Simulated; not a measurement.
# Phonon-limited resistivity of NbIn2 in the AlB2 type

Aim: how strongly do electrons couple to phonons in NbIn2 in the AlB2 type, and what resistivity does that give?

Program: an electronic-structure code. Level of theory: DFT PBEsol, scalar-relativistic, plane waves, PAW; PAW set soft_1. Results are calculated unless marked as measured.

The structure was built from a prototype and need not be the compound's stable phase.

## 1. The starting structure

It takes space group P6/mmm (No. 191, hexagonal). Conventional cell: a = 4.257 Å, b = 4.257 Å, c = 4.470 Å, α = 90.00°, β = 90.00°, γ = 120.00°. Nearest to Nb lie 12 In at 3.32 Å. Nearest to In lie 3 In at 2.46 Å and 6 Nb at 3.32 Å. Farther neighbours are not listed.

## 2. Relaxation

Lattice constant and positions set the bands and the force constants, so the cell is relaxed first.

Input file input.yaml:

```yaml
crystal:
  lattice:
    - [4.25736, 0.0, 0.0]
    - [-2.12868, 3.68699, 0.0]
    - [0.0, 0.0, 4.47023]
  atoms:
    - { symbol: Nb, position: [0.0, 0.0, 0.0] }
    - { symbol: In, position: [0.33333333, 0.66666667, 0.5] }
    - { symbol: In, position: [0.66666667, 0.33333333, 0.5] }
kpoints:
  mp_grid: { grid: [9, 9, 8] }
hamiltonian:
  xc: pbesol
  pseudopotentials: { kind: paw, paw: { folder: soft_1 }, xc_functional: pbe }
scf:
  occupations: { method: gaussian, width: 0.1 }
output:
  forces: true
  stress: true
  eigenvalues: true
relax:
  adjacent_minimum: "off"
  f_tol: 0.005
  max_steps: 80
  cell: { stress_tol: 0.05 }
```

The run is started by

```console
> dft run input.yaml --threads 4 --pin off --max-ram 12288MiB --backend cpu --events-out ev --progress --plain --runs-dir out
```

Numbers of over 12 decimals in the logs are rounded to 6 here.

Log:

```text
Engine: dft, aarch64-unknown-linux-gnu
Pseudopotentials: kind: paw
Pseudopotential: Nb, paw, valence charge 13, recommended cutoff 420 eV (normal), soft_1/Nb.paw
Pseudopotential: In, paw, valence charge 13, recommended cutoff 420 eV (normal), soft_1/In.paw
Functional definition: PBEsol
  exchange = pbesol_x
  correlation = pbesol_c
Crystal: 3 atoms, lattice volume = 70.169 Å³
Basis set: ecut = 420 eV, 1389 PW (Γ), exchange–correlation on 60×60×60 points (8 copies of the dense FFT grid, shifted against one another)
Bands: 24, of which v1, the nominal top of the filled ones, is band 20 counted from 1 (19 counted from 0)
Symmetry: 24 space group operations
Space group: P6/mmm (ITA 191), of the structure as read, at distance tolerance 4.1e-5 Å
k-points: 60 of 648
Non-local potential: Nb, projectors of the file, l = 0: 3, l = 1: 2, l = 2: 2, l = 3: 1
Non-local potential: In, projectors of the file, l = 0: 2, l = 1: 2, l = 2: 2, l = 3: 1
PAW form: soft (Blöchl's): semilocal exchange-correlation on the pseudo side does not see the compensation charge
PAW frozen core: Nb, regenerated for the run's functional, and the local potential with it (the file was generated under x = pbe(κ = 0.804, μ = 0.219515), c = pbe(β = 0.066725))
PAW frozen core: In, regenerated for the run's functional, and the local potential with it (the file was generated under x = pbe(κ = 0.804, μ = 0.219515), c = pbe(β = 0.066725))
PAW one-centre angular grid: Nb, 590 points (default); XC on 64 Gauss nodes
PAW one-centre angular grid: In, 590 points (default); XC on 64 Gauss nodes
Initial density: superposition of atomic densities (chi_scale 0.1, normalization cell, long waves kept (reshape's long-wave potential 0.00 eV rms))
Initial wavefunctions: pseudopotential atomic-orbital guess
Functional: x = pbesol(κ = 0.804, μ = 0.123457), c = pbesol(β = 0.046)
SCF iter   1: F=—  HF=-15543.808868 eV  |F-HF|=—  |Δ(HF+E_count)|=         —  Δρ=5.15e-2  dr2=3.33e0  ethr=3.10e-3  ⟨swp⟩=5.8  Hψ=6632  notcnv=0
preconditioner: auto → Kerker (q_TF=auto, 2.474 Å⁻¹)  [metal: Δε(μ)=0.034 eV  Ē_g=12.546 eV  σ=0.100 eV  W_gap=0.19  n_scr=20 (ndim 8)  ℏωp=24.7 eV  f_vac=0.000  D(μ)=3.57/eV (n_scr^D=28)]
SCF iter   2: F=—  HF=-15543.074843 eV  |F-HF|=—  |Δ(HF+E_count)|=   7.34e-1  Δρ=2.23e-2  dr2=4.45e-1  ethr=3.10e-3  ⟨swp⟩=3.0  Hψ=3302  notcnv=0  defer=2
SCF iter   3: F=—  HF=-15542.992984 eV  |F-HF|=—  |Δ(HF+E_count)|=   8.19e-2  Δρ=7.91e-3  dr2=3.20e-2  ethr=1.14e-3  ⟨swp⟩=3.0  Hψ=2635  notcnv=0  defer=2
SCF iter   4: F=—  HF=-15542.991102 eV  |F-HF|=—  |Δ(HF+E_count)|=   1.88e-3  Δρ=1.18e-3  dr2=1.49e-3  ethr=8.22e-5  ⟨swp⟩=1.9  Hψ=2220  notcnv=0  defer=2
SCF iter   5: F=—  HF=-15542.990906 eV  |F-HF|=—  |Δ(HF+E_count)|=   1.96e-4  Δρ=3.18e-4  dr2=1.39e-4  ethr=3.83e-6  ⟨swp⟩=2.4  Hψ=2527  notcnv=0  defer=2
SCF iter   6: F=—  HF=-15542.990883 eV  |F-HF|=—  |Δ(HF+E_count)|=   2.28e-5  Δρ=8.95e-5  dr2=9.54e-6  ethr=3.56e-7  ⟨swp⟩=2.0  Hψ=1653  notcnv=0  defer=2
SCF iter   7: F=—  HF=-15542.990895 eV  |F-HF|=—  |Δ(HF+E_count)|=   1.16e-5  Δρ=3.19e-5  dr2=1.32e-6  ethr=2.45e-8  ⟨swp⟩=2.0  Hψ=2369  notcnv=0  defer=2
SCF iter   8: F=-15542.990894 eV  HF=-15542.990894 eV  |F-HF|=3.64e-8  |Δ(HF+E_count)|=   3.69e-7  Δρ=8.62e-6  dr2=6.71e-8  ethr=2.56e-10  ⟨swp⟩=3.2  Hψ=5878  notcnv=0
SCF 1 converged in 8 iterations: F = -15542.990894 eV  dr2 = 6.71e-8
  greatest PAW one-centre occupation: 0.997 electrons in one spin orbital (limit 2), on the Nb atom at site 0 (counted from 0), in its partial waves of l = 0
relax step   1: F+E_penalty+E_count = -15542.99089419 eV  Δ(F+E_penalty+E_count) = +0.000e0 eV  max|allowed force component| = 1.604e-16 eV/Å  Δτ_max = 0.0000 Å  P = +1.397 GPa  Ω = 70.169 Å³  (8 SCF iters, dr2 threshold 1.00e-7 eV, accepted)
Crystal: 3 atoms, lattice volume = 69.883 Å³
Basis set: ecut = 420 eV, 1353 PW (Γ), exchange–correlation on 60×60×60 points (8 copies of the dense FFT grid, shifted against one another)
Initial density: handed on by an earlier stage of this run
Initial wavefunctions: those handed on with the density
iter 1 solved again at ethr=4.06e-5 eV; its pass at ethr=3.10e-3 eV (dr2=1.58e-2 eV) is discarded
SCF iter   1: F=—  HF=-15543.633624 eV  |F-HF|=—  |Δ(HF+E_count)|=         —  Δρ=3.98e-3  dr2=1.61e-2  ethr=4.06e-5  ⟨swp⟩=1.5  Hψ=8764  notcnv=0
preconditioner: auto → Kerker (q_TF=auto, 2.476 Å⁻¹)  [metal: Δε(μ)=0.019 eV  Ē_g=12.414 eV  σ=0.100 eV  W_gap=0.10  n_scr=20 (ndim 8)  ℏωp=24.7 eV  f_vac=0.000  D(μ)=2.45/eV (n_scr^D=20)]
SCF iter   2: F=—  HF=-15543.631472 eV  |F-HF|=—  |Δ(HF+E_count)|=   2.15e-3  Δρ=2.03e-3  dr2=3.19e-3  ethr=4.06e-5  ⟨swp⟩=1.9  Hψ=1539  notcnv=0
SCF iter   3: F=—  HF=-15543.630935 eV  |F-HF|=—  |Δ(HF+E_count)|=   5.37e-4  Δρ=6.70e-4  dr2=4.76e-4  ethr=8.18e-6  ⟨swp⟩=1.6  Hψ=1479  notcnv=0
SCF iter   4: F=—  HF=-15543.630825 eV  |F-HF|=—  |Δ(HF+E_count)|=   1.10e-4  Δρ=1.26e-4  dr2=1.48e-5  ethr=1.22e-6  ⟨swp⟩=2.0  Hψ=1751  notcnv=0
SCF iter   5: F=—  HF=-15543.630820 eV  |F-HF|=—  |Δ(HF+E_count)|=   5.40e-6  Δρ=3.94e-5  dr2=1.43e-6  ethr=3.81e-8  ⟨swp⟩=3.0  Hψ=2694  notcnv=0
SCF iter   6: F=-15543.630819 eV  HF=-15543.630819 eV  |F-HF|=1.40e-7  |Δ(HF+E_count)|=   4.50e-7  Δρ=1.26e-5  dr2=2.23e-7  ethr=7.69e-10  ⟨swp⟩=5.9  Hψ=6140  notcnv=0
SCF 2 converged in 6 iterations: F = -15543.630819 eV  dr2 = 2.23e-7
relax step   2: F+E_penalty+E_count = -15543.63081903 eV  Δ(F+E_penalty+E_count) = -6.399e-1 eV  max|allowed force component| = 3.331e-16 eV/Å  Δτ_max = 0.0000 Å  P = -1.999 GPa  Ω = 69.883 Å³  energy of the carried Pulay correction = +4.296e-5 eV  (6 SCF iters, dr2 threshold 3.00e-7 eV, accepted)
Crystal: 3 atoms, lattice volume = 67.677 Å³
Basis set: ecut = 420 eV, 1315 PW (Γ), exchange–correlation on 60×60×60 points (8 copies of the dense FFT grid, shifted against one another)
iter 1 solved again at ethr=3.77e-5 eV; its pass at ethr=3.10e-3 eV (dr2=1.47e-2 eV) is discarded
SCF iter   1: F=—  HF=-15544.084727 eV  |F-HF|=—  |Δ(HF+E_count)|=         —  Δρ=3.27e-3  dr2=1.51e-2  ethr=3.77e-5  ⟨swp⟩=1.6  Hψ=8818  notcnv=0
preconditioner: auto → Kerker (q_TF=auto, 2.489 Å⁻¹)  [metal: Δε(μ)=0.015 eV  Ē_g=12.515 eV  σ=0.100 eV  W_gap=0.09  n_scr=20 (ndim 8)  ℏωp=25.1 eV  f_vac=0.000  D(μ)=2.34/eV (n_scr^D=20)]
SCF iter   2: F=—  HF=-15544.082238 eV  |F-HF|=—  |Δ(HF+E_count)|=   2.49e-3  Δρ=1.86e-3  dr2=4.04e-3  ethr=3.77e-5  ⟨swp⟩=1.9  Hψ=1512  notcnv=0
SCF iter   3: F=—  HF=-15544.081164 eV  |F-HF|=—  |Δ(HF+E_count)|=   1.07e-3  Δρ=6.43e-4  dr2=6.03e-4  ethr=1.04e-5  ⟨swp⟩=1.9  Hψ=1529  notcnv=0
[...]
relax step   7: F+E_penalty+E_count = -15545.47387055 eV  Δ(F+E_penalty+E_count) = -3.975e-1 eV  max|allowed force component| = 6.322e-17 eV/Å  Δτ_max = 0.0000 Å  P = +2.897 GPa  Ω = 58.952 Å³  energy of the carried Pulay correction = +1.399e-3 eV  (6 SCF iters, dr2 threshold 3.00e-7 eV, accepted)
relax step   8: F+E_penalty+E_count = -15545.77291451 eV  Δ(F+E_penalty+E_count) = -2.990e-1 eV  max|allowed force component| = 1.619e-17 eV/Å  Δτ_max = 0.0000 Å  P = +4.238 GPa  Ω = 57.809 Å³  energy of the carried Pulay correction = +1.571e-3 eV  (6 SCF iters, dr2 threshold 3.00e-7 eV, accepted)
relax step   9: F+E_penalty+E_count = -15545.79619250 eV  Δ(F+E_penalty+E_count) = -2.328e-2 eV  max|allowed force component| = 3.455e-17 eV/Å  Δτ_max = 0.0000 Å  P = -4.582 GPa  Ω = 62.582 Å³  energy of the carried Pulay correction = +9.474e-4 eV  (6 SCF iters, dr2 threshold 3.00e-7 eV, accepted)
relax step  10: F+E_penalty+E_count = -15545.83436147 eV  Δ(F+E_penalty+E_count) = -3.817e-2 eV  max|allowed force component| = 3.277e-17 eV/Å  Δτ_max = 0.0000 Å  P = +0.408 GPa  Ω = 59.729 Å³  energy of the carried Pulay correction = +1.313e-3 eV  (6 SCF iters, dr2 threshold 3.00e-7 eV, accepted)
relax step  11: F+E_penalty+E_count = -15545.83530053 eV  Δ(F+E_penalty+E_count) = -9.391e-4 eV  max|allowed force component| = 4.626e-18 eV/Å  Δτ_max = 0.0000 Å  P = -0.024 GPa  Ω = 59.973 Å³  energy of the carried Pulay correction = +1.281e-3 eV  (6 SCF iters, dr2 threshold 3.00e-7 eV, accepted)
relax step  12: F+E_penalty+E_count = -15545.83532309 eV  Δ(F+E_penalty+E_count) = -2.257e-5 eV  max|allowed force component| = 3.238e-17 eV/Å  Δτ_max = 0.0000 Å  P = -0.001 GPa  Ω = 59.966 Å³  energy of the carried Pulay correction = +1.282e-3 eV  (6 SCF iters, dr2 threshold 4.69e-8 eV, accepted)
relax step  13: F+E_penalty+E_count = -15545.84112789 eV  Δ(F+E_penalty+E_count) = -5.805e-3 eV  max|allowed force component| = 3.238e-17 eV/Å  Δτ_max = 0.0000 Å  P = +0.235 GPa  Ω = 59.966 Å³  stress off target by 3.60e-1 GPa  SCF on the basis re-selected at this cell (its energy is not comparable with the rows above)  (6 SCF iters)
relax step  14: F+E_penalty+E_count = -15545.84133391 eV  Δ(F+E_penalty+E_count) = -2.060e-4 eV  max|allowed force component| = 1.156e-18 eV/Å  Δτ_max = 0.0000 Å  P = +0.021 GPa  Ω = 60.096 Å³  energy of the carried Pulay correction = -1.824e-5 eV  (6 SCF iters, dr2 threshold 3.00e-7 eV, accepted)
iter 1 solved again at ethr=1.75e-8 eV; its pass at ethr=3.10e-3 eV (dr2=6.84e-6 eV) is discarded
SCF iter   1: F=—  HF=-15545.841334 eV  |F-HF|=—  |Δ(HF+E_count)|=         —  Δρ=2.83e-5  dr2=1.11e-8  ethr=1.75e-8  ⟨swp⟩=3.4  Hψ=10905  notcnv=0
preconditioner: auto → none  [metal: Δε(μ)=0.117 eV  Ē_g=12.856 eV  σ=0.100 eV  W_gap=0.50  n_scr=8 (ndim 8)  ℏωp=26.7 eV  f_vac=0.000  D(μ)=1.42/eV (n_scr^D=6)]
SCF iter   2: F=—  HF=-15545.841355 eV  |F-HF|=—  |Δ(HF+E_count)|=   2.10e-5  Δρ=1.42e-5  dr2=2.78e-9  ethr=2.84e-11  ⟨swp⟩=2.0  Hψ=2463  notcnv=0
SCF iter   3: F=—  HF=-15545.841355 eV  |F-HF|=—  |Δ(HF+E_count)|=   9.63e-9  Δρ=1.00e-6  dr2=1.94e-10  ethr=7.13e-12  ⟨swp⟩=1.0  Hψ=1440  notcnv=0
iter 4 did not close the SCF: its close was put off for the readings that it lacked (scf_convergence_deferred on its scf_iter line)
SCF iter   4: F=-15545.841355 eV  HF=-15545.841355 eV  |F-HF|=1.82e-12  |Δ(HF+E_count)|=  1.27e-11  Δρ=8.48e-8  dr2=7.66e-13  ethr=1.00e-12  ⟨swp⟩=2.0  Hψ=2092  notcnv=0
iter 5 did not close the SCF: its close was put off for the readings that it lacked (scf_convergence_deferred on its scf_iter line)
SCF iter   5: F=-15545.841355 eV  HF=-15545.841355 eV  |F-HF|=5.46e-12  |Δ(HF+E_count)|=  3.64e-12  Δρ=2.18e-8  dr2=8.68e-14  ethr=1.00e-12  ⟨swp⟩=1.0  Hψ=1440  notcnv=0
iter 6 did not close the SCF: its close was put off for the readings that it lacked (scf_convergence_deferred on its scf_iter line)
SCF iter   6: F=-15545.841355 eV  HF=-15545.841355 eV  |F-HF|=5.46e-12  |Δ(HF+E_count)|=    0.00e0  Δρ=2.35e-9  dr2=4.70e-15  ethr=1.00e-12  ⟨swp⟩=1.0  Hψ=1440  notcnv=0
iter 7 did not close the SCF: its close was put off for the readings that it lacked (scf_convergence_deferred on its scf_iter line)
SCF iter   7: F=-15545.841355 eV  HF=-15545.841355 eV  |F-HF|=5.46e-12  |Δ(HF+E_count)|=  3.64e-12  Δρ=4.78e-10  dr2=8.53e-17  ethr=1.00e-12  ⟨swp⟩=1.0  Hψ=1440  notcnv=0
SCF iter   8: F=-15545.841355 eV  HF=-15545.841355 eV  |F-HF|=3.64e-12  |Δ(HF+E_count)|=    0.00e0  Δρ=1.19e-10  dr2=2.30e-18  ethr=1.00e-12  ⟨swp⟩=1.9  Hψ=3362  notcnv=0
SCF 15 converged in 8 iterations: F = -15545.841355 eV  dr2 = 2.30e-18
relax step  15: F+E_penalty+E_count = -15545.84135532 eV  Δ(F+E_penalty+E_count) = -2.141e-5 eV  max|allowed force component| = 1.542e-18 eV/Å  Δτ_max = 0.0000 Å  P = +0.021 GPa  Ω = 60.096 Å³  stress off target by 2.93e-2 GPa  SCF on the basis re-selected at this cell (its energy is not comparable with the rows above)  (8 SCF iters)
basis re-selected at this cell: Δ(F+E_penalty+E_count) = -2.141e-5 eV, ΔP = +0.000 GPa vs the last step (what re-selecting the basis moved, of the pressure what is left beyond the Pulay correction that the steps carried, after the strain that the cell walked since its last selection, with what the two solves' SCF thresholds leave and, on support functions, any second-order correction that the steps lacked; it is no m [...]
SCF converged after 8 iterations
Free energy (F): -15545.841355 eV
Harris-Foulkes:  -15545.841355 eV  (|F-HF|=3.64e-12)
Internal energy: -15545.834274 eV  (E = F + TS)
E sigma→0 (E₀):  -15545.837815 eV
Entropy (-TS):   -0.007081 eV (-2.360 meV/atom)
Fermi energy:    14.803690 eV
--- Per-component energies (eV) ---
  E_band       = -45.095344
  E_kinetic    = 812.742070
  E_local      = -2413.324191  (includes V_loc(G=0)·N_el)
  E_nonlocal   = 753.835314
  E_hartree    = 928.389274
  E_xc         = -449.198054
  E_vxc        = -381.043618  (∫ρ·V_xc dr)
  E_paw        = -11302.840134  (= ΣΔE_a)
  E_vpaw       = -674.083780  (= ΣTr[D̂ρ^β])
  E_aug_tail   = 0.000315  (compensation charges beyond the density's cutoff)
  E_ewald      = -3876.099384
  E_core_change = 0.660517  (= ΣΔE_core)
  E_smearing   = -0.007081  (= −TS)
  E_closure    = 0.000000  (closes the sum)
  Σ components = -15545.841355   (vs F -15545.841355, Δ=0.00e0)
--- Forces (eV/Å), atoms counted from 1 ---
  atom   1  Nb     0.00000000    -0.00000000     0.00000000
  atom   2  In     0.00000000    -0.00000000     0.00000000
  atom   3  In    -0.00000000     0.00000000     0.00000000
  max |Σ_I F_I| component: 5.78e-19 eV/Å
--- Stress (GPa, compression-positive) ---
        0.029298       0.000000       0.000000
       -0.000000       0.029298      -0.000000
        0.000000      -0.000000       0.003947
  P = ⅓ Tr σ = 0.0208 GPa (0.208 kbar)
--- Band table (eV; the first three rows and the last of 60) ---
  k-point 0: bands = [... 16 lower, 11.4666, 12.6933, 12.7080, 16.0308, 16.0308, 17.2258, 17.2258, 19.0288]
  k-point 1: bands = [... 16 lower, 11.7873, 12.9246, 13.2372, 15.2327, 15.2327, 18.0053, 18.0053, 18.9474]
  k-point 2: bands = [... 16 lower, 12.6887, 13.6527, 14.0849, 14.1357, 14.1357, 17.4840, 18.5460, 18.5460]
  k-point 59: bands = [... 16 lower, 12.2468, 12.2468, 13.7115, 15.4136, 16.2222, 16.2222, 16.3692, 16.3692]
--- Relaxed structure (13 steps of the walk, 13 accepted, 2 SCFs on fresh bases) ---
  F+E_penalty+E_count = -15545.84135532 eV   max|allowed force component| = 1.542e-18 eV/Å   (the final SCF, on the basis selected at the relaxed cell)
  cell:  # Å, volume = 60.0962 Å³
    - [4.897729, 0, 0.0]
    - [-2.448865, 4.241558, 0.0]
    - [0.0, 0.0, 2.892854]
  atoms:
    - { symbol: Nb, position: [0, 0, 0.0] }
    - { symbol: In, position: [0.333333, 0.666667, 0.500000] }
    - { symbol: In, position: [0.666667, 0.333333, 0.500000] }
```

Run time: 18 s. Hardware: 4 threads of Arm Neoverse V2, shared host; peak memory 0.44 GiB; 67 s of CPU time.

Step by step:

| step | energy less that of the first step (eV) | largest force component (eV/Å) | pressure (GPa) | volume (Å³) |
| --- | --- | --- | --- | --- |
| 1 | 0.0000 | 0.0000 | 1.40 | 70.17 |
| 2 | -0.6399 | 0.0000 | -2.00 | 69.88 |
| 3 | -1.0901 | 0.0000 | -2.05 | 67.68 |
| 4 | -1.4779 | 0.0000 | -1.50 | 65.32 |
| 5 | -1.7924 | 0.0000 | -0.06 | 62.81 |
| 6 | -2.0854 | 0.0000 | 1.30 | 60.79 |
| 7 | -2.4830 | 0.0000 | 2.90 | 58.95 |
| 8 | -2.7820 | 0.0000 | 4.24 | 57.81 |
| 9 | -2.8053 | 0.0000 | -4.58 | 62.58 |
| 10 | -2.8435 | 0.0000 | 0.41 | 59.73 |
| 11 | -2.8444 | 0.0000 | -0.02 | 59.97 |
| 12 | -2.8444 | 0.0000 | 0.00 | 59.97 |
| 13* | -2.8502 | 0.0000 | 0.24 | 59.97 |
| 14 | -2.8504 | 0.0000 | 0.02 | 60.10 |
| 15* | -2.8505 | 0.0000 | 0.02 | 60.10 |

Relaxation steps marked * repeat the geometry before them on a plane-wave basis chosen anew for their cell, so energy and pressure can jump there.

The run keeps the 24 symmetry operations that it works with, so distortions that break them were not tested.

| cell as run | before | after | change |
| --- | --- | --- | --- |
| a (Å) | 4.257 | 4.898 | +15.0 % |
| b (Å) | 4.257 | 4.898 | +15.0 % |
| c (Å) | 4.470 | 2.893 | -35.3 % |
| volume (Å³/atom) | 23.39 | 20.03 | -14.4 % |

Final coordinates:

```
Nb In
1.0
     4.89773    0.00000    0.00000
    -2.44886    4.24156    0.00000
     0.00000    0.00000    2.89285
Nb In
1 2
Direct
  0.00000 0.00000 0.00000
  0.33333 0.66667 0.50000
  0.66667 0.33333 0.50000
```

Numbers from this step:

```
pressure          : 0.02085 GPa
volume per atom   : 20.03 Å³/atom
metallic on mesh  : yes
gap on the k-mesh : 0 eV
```

The largest force is now zero by symmetry and the largest stress component 0.029 GPa.

## 3. Relaxing cell and atoms

The relaxation is repeated from the new cell as a check.

input.yaml, the sections that differ from step 2:

```yaml
crystal:
  lattice:
    - [4.8977292893, 0.0, 0.0]
    - [-2.4488646446, 4.2415579854, 0.0]
    - [0.0, 0.0, 2.8928538829]
  atoms:
    - { symbol: Nb, position: [0.0, 0.0, 0.0] }
    - { symbol: In, position: [0.3333333333, 0.6666666667, 0.5] }
    - { symbol: In, position: [0.6666666667, 0.3333333333, 0.5] }
kpoints:
  mp_grid: { grid: [9, 9, 10] }
# hamiltonian, scf, output, relax: as in step 2
```

Log:

```text
[the first part of the log is left out]
  E_paw        = -11302.901706  (= ΣΔE_a)
  E_vpaw       = -674.176629  (= ΣTr[D̂ρ^β])
  E_aug_tail   = 0.000314  (compensation charges beyond the density's cutoff)
  E_ewald      = -3877.734533
  E_core_change = 0.660517  (= ΣΔE_core)
  E_smearing   = -0.010388  (= −TS)
  E_closure    = 0.000000  (closes the sum)
  Σ components = -15545.853723   (vs F -15545.853723, Δ=0.00e0)
[...]
--- Stress (GPa, compression-positive) ---
       -0.003828      -0.000000       0.000000
       -0.000000      -0.003828      -0.000000
        0.000000      -0.000000      -0.010019
  P = ⅓ Tr σ = -0.0059 GPa (-0.059 kbar)
--- Band table (eV; the first three rows and the last of 72) ---
[...]
--- Relaxed structure (3 steps of the walk, 3 accepted, 1 SCFs on fresh bases) ---
[...]
cell:  # Å, volume = 60.0210 Å³
    - [4.889815, -2.8820901969403834e-11, 0.0]
    - [-2.444907, 4.234704, 0.0]
    - [0.0, 0.0, 2.898597]
  atoms:
    - { symbol: Nb, position: [0, 0, 0.0] }
    - { symbol: In, position: [0.333333, 0.666667, 0.500000] }
    - { symbol: In, position: [0.666667, 0.333333, 0.500000] }
```

Wall time 5.1 s (4 threads); peak memory 0.43 GiB; 19 s of CPU time.

Step by step:

| step | energy less that of the first step (eV) | largest force component (eV/Å) | pressure (GPa) | volume (Å³) |
| --- | --- | --- | --- | --- |
| 1 | 0.0000 | 0.0000 | -0.09 | 60.10 |
| 2 | -0.0002 | 0.0000 | 0.06 | 59.97 |
| 3 | -0.0003 | 0.0000 | -0.01 | 60.02 |
| 4 | -0.0003 | 0.0000 | -0.01 | 60.02 |

The log counts 1 steps on a newly chosen plane-wave basis, not all of them marked here; energy and pressure can jump at such steps.

| conventional cell, symmetrised | before | after | change |
| --- | --- | --- | --- |
| a (Å) | 4.898 | 4.890 | -0.2 % |
| b (Å) | 4.898 | 4.890 | -0.2 % |
| c (Å) | 2.893 | 2.899 | +0.2 % |
| volume (Å³/atom) | 20.03 | 20.01 | -0.1 % |

Final coordinates:

```xyz
3
Lattice="4.8898 0.0000 0.0000 -2.4449 4.2347 0.0000 0.0000 0.0000 2.8986" Properties=species:S:1:pos:R:3 pbc="T T T"
Nb    0.0000    0.0000    0.0000
In    0.0000    2.8231    1.4493
In    2.4449    1.4116    1.4493
```

Numbers from this step:

* pressure: -0.005892 GPa
* volume per atom: 20.01 Å³/atom

The largest force is now zero by symmetry and the largest stress component 0.010 GPa.

[end of part 1 of 4]

[Logs are printed without paths, hosts, clocks, repeated set-up lines and the standing remarks that a program may print on its own settings, such as how far it seeks lower states.]

[Hosts, paths, dates, database ids (printed as entryN), source tags and the programs' standing remarks are cut or masked in the printed files.]
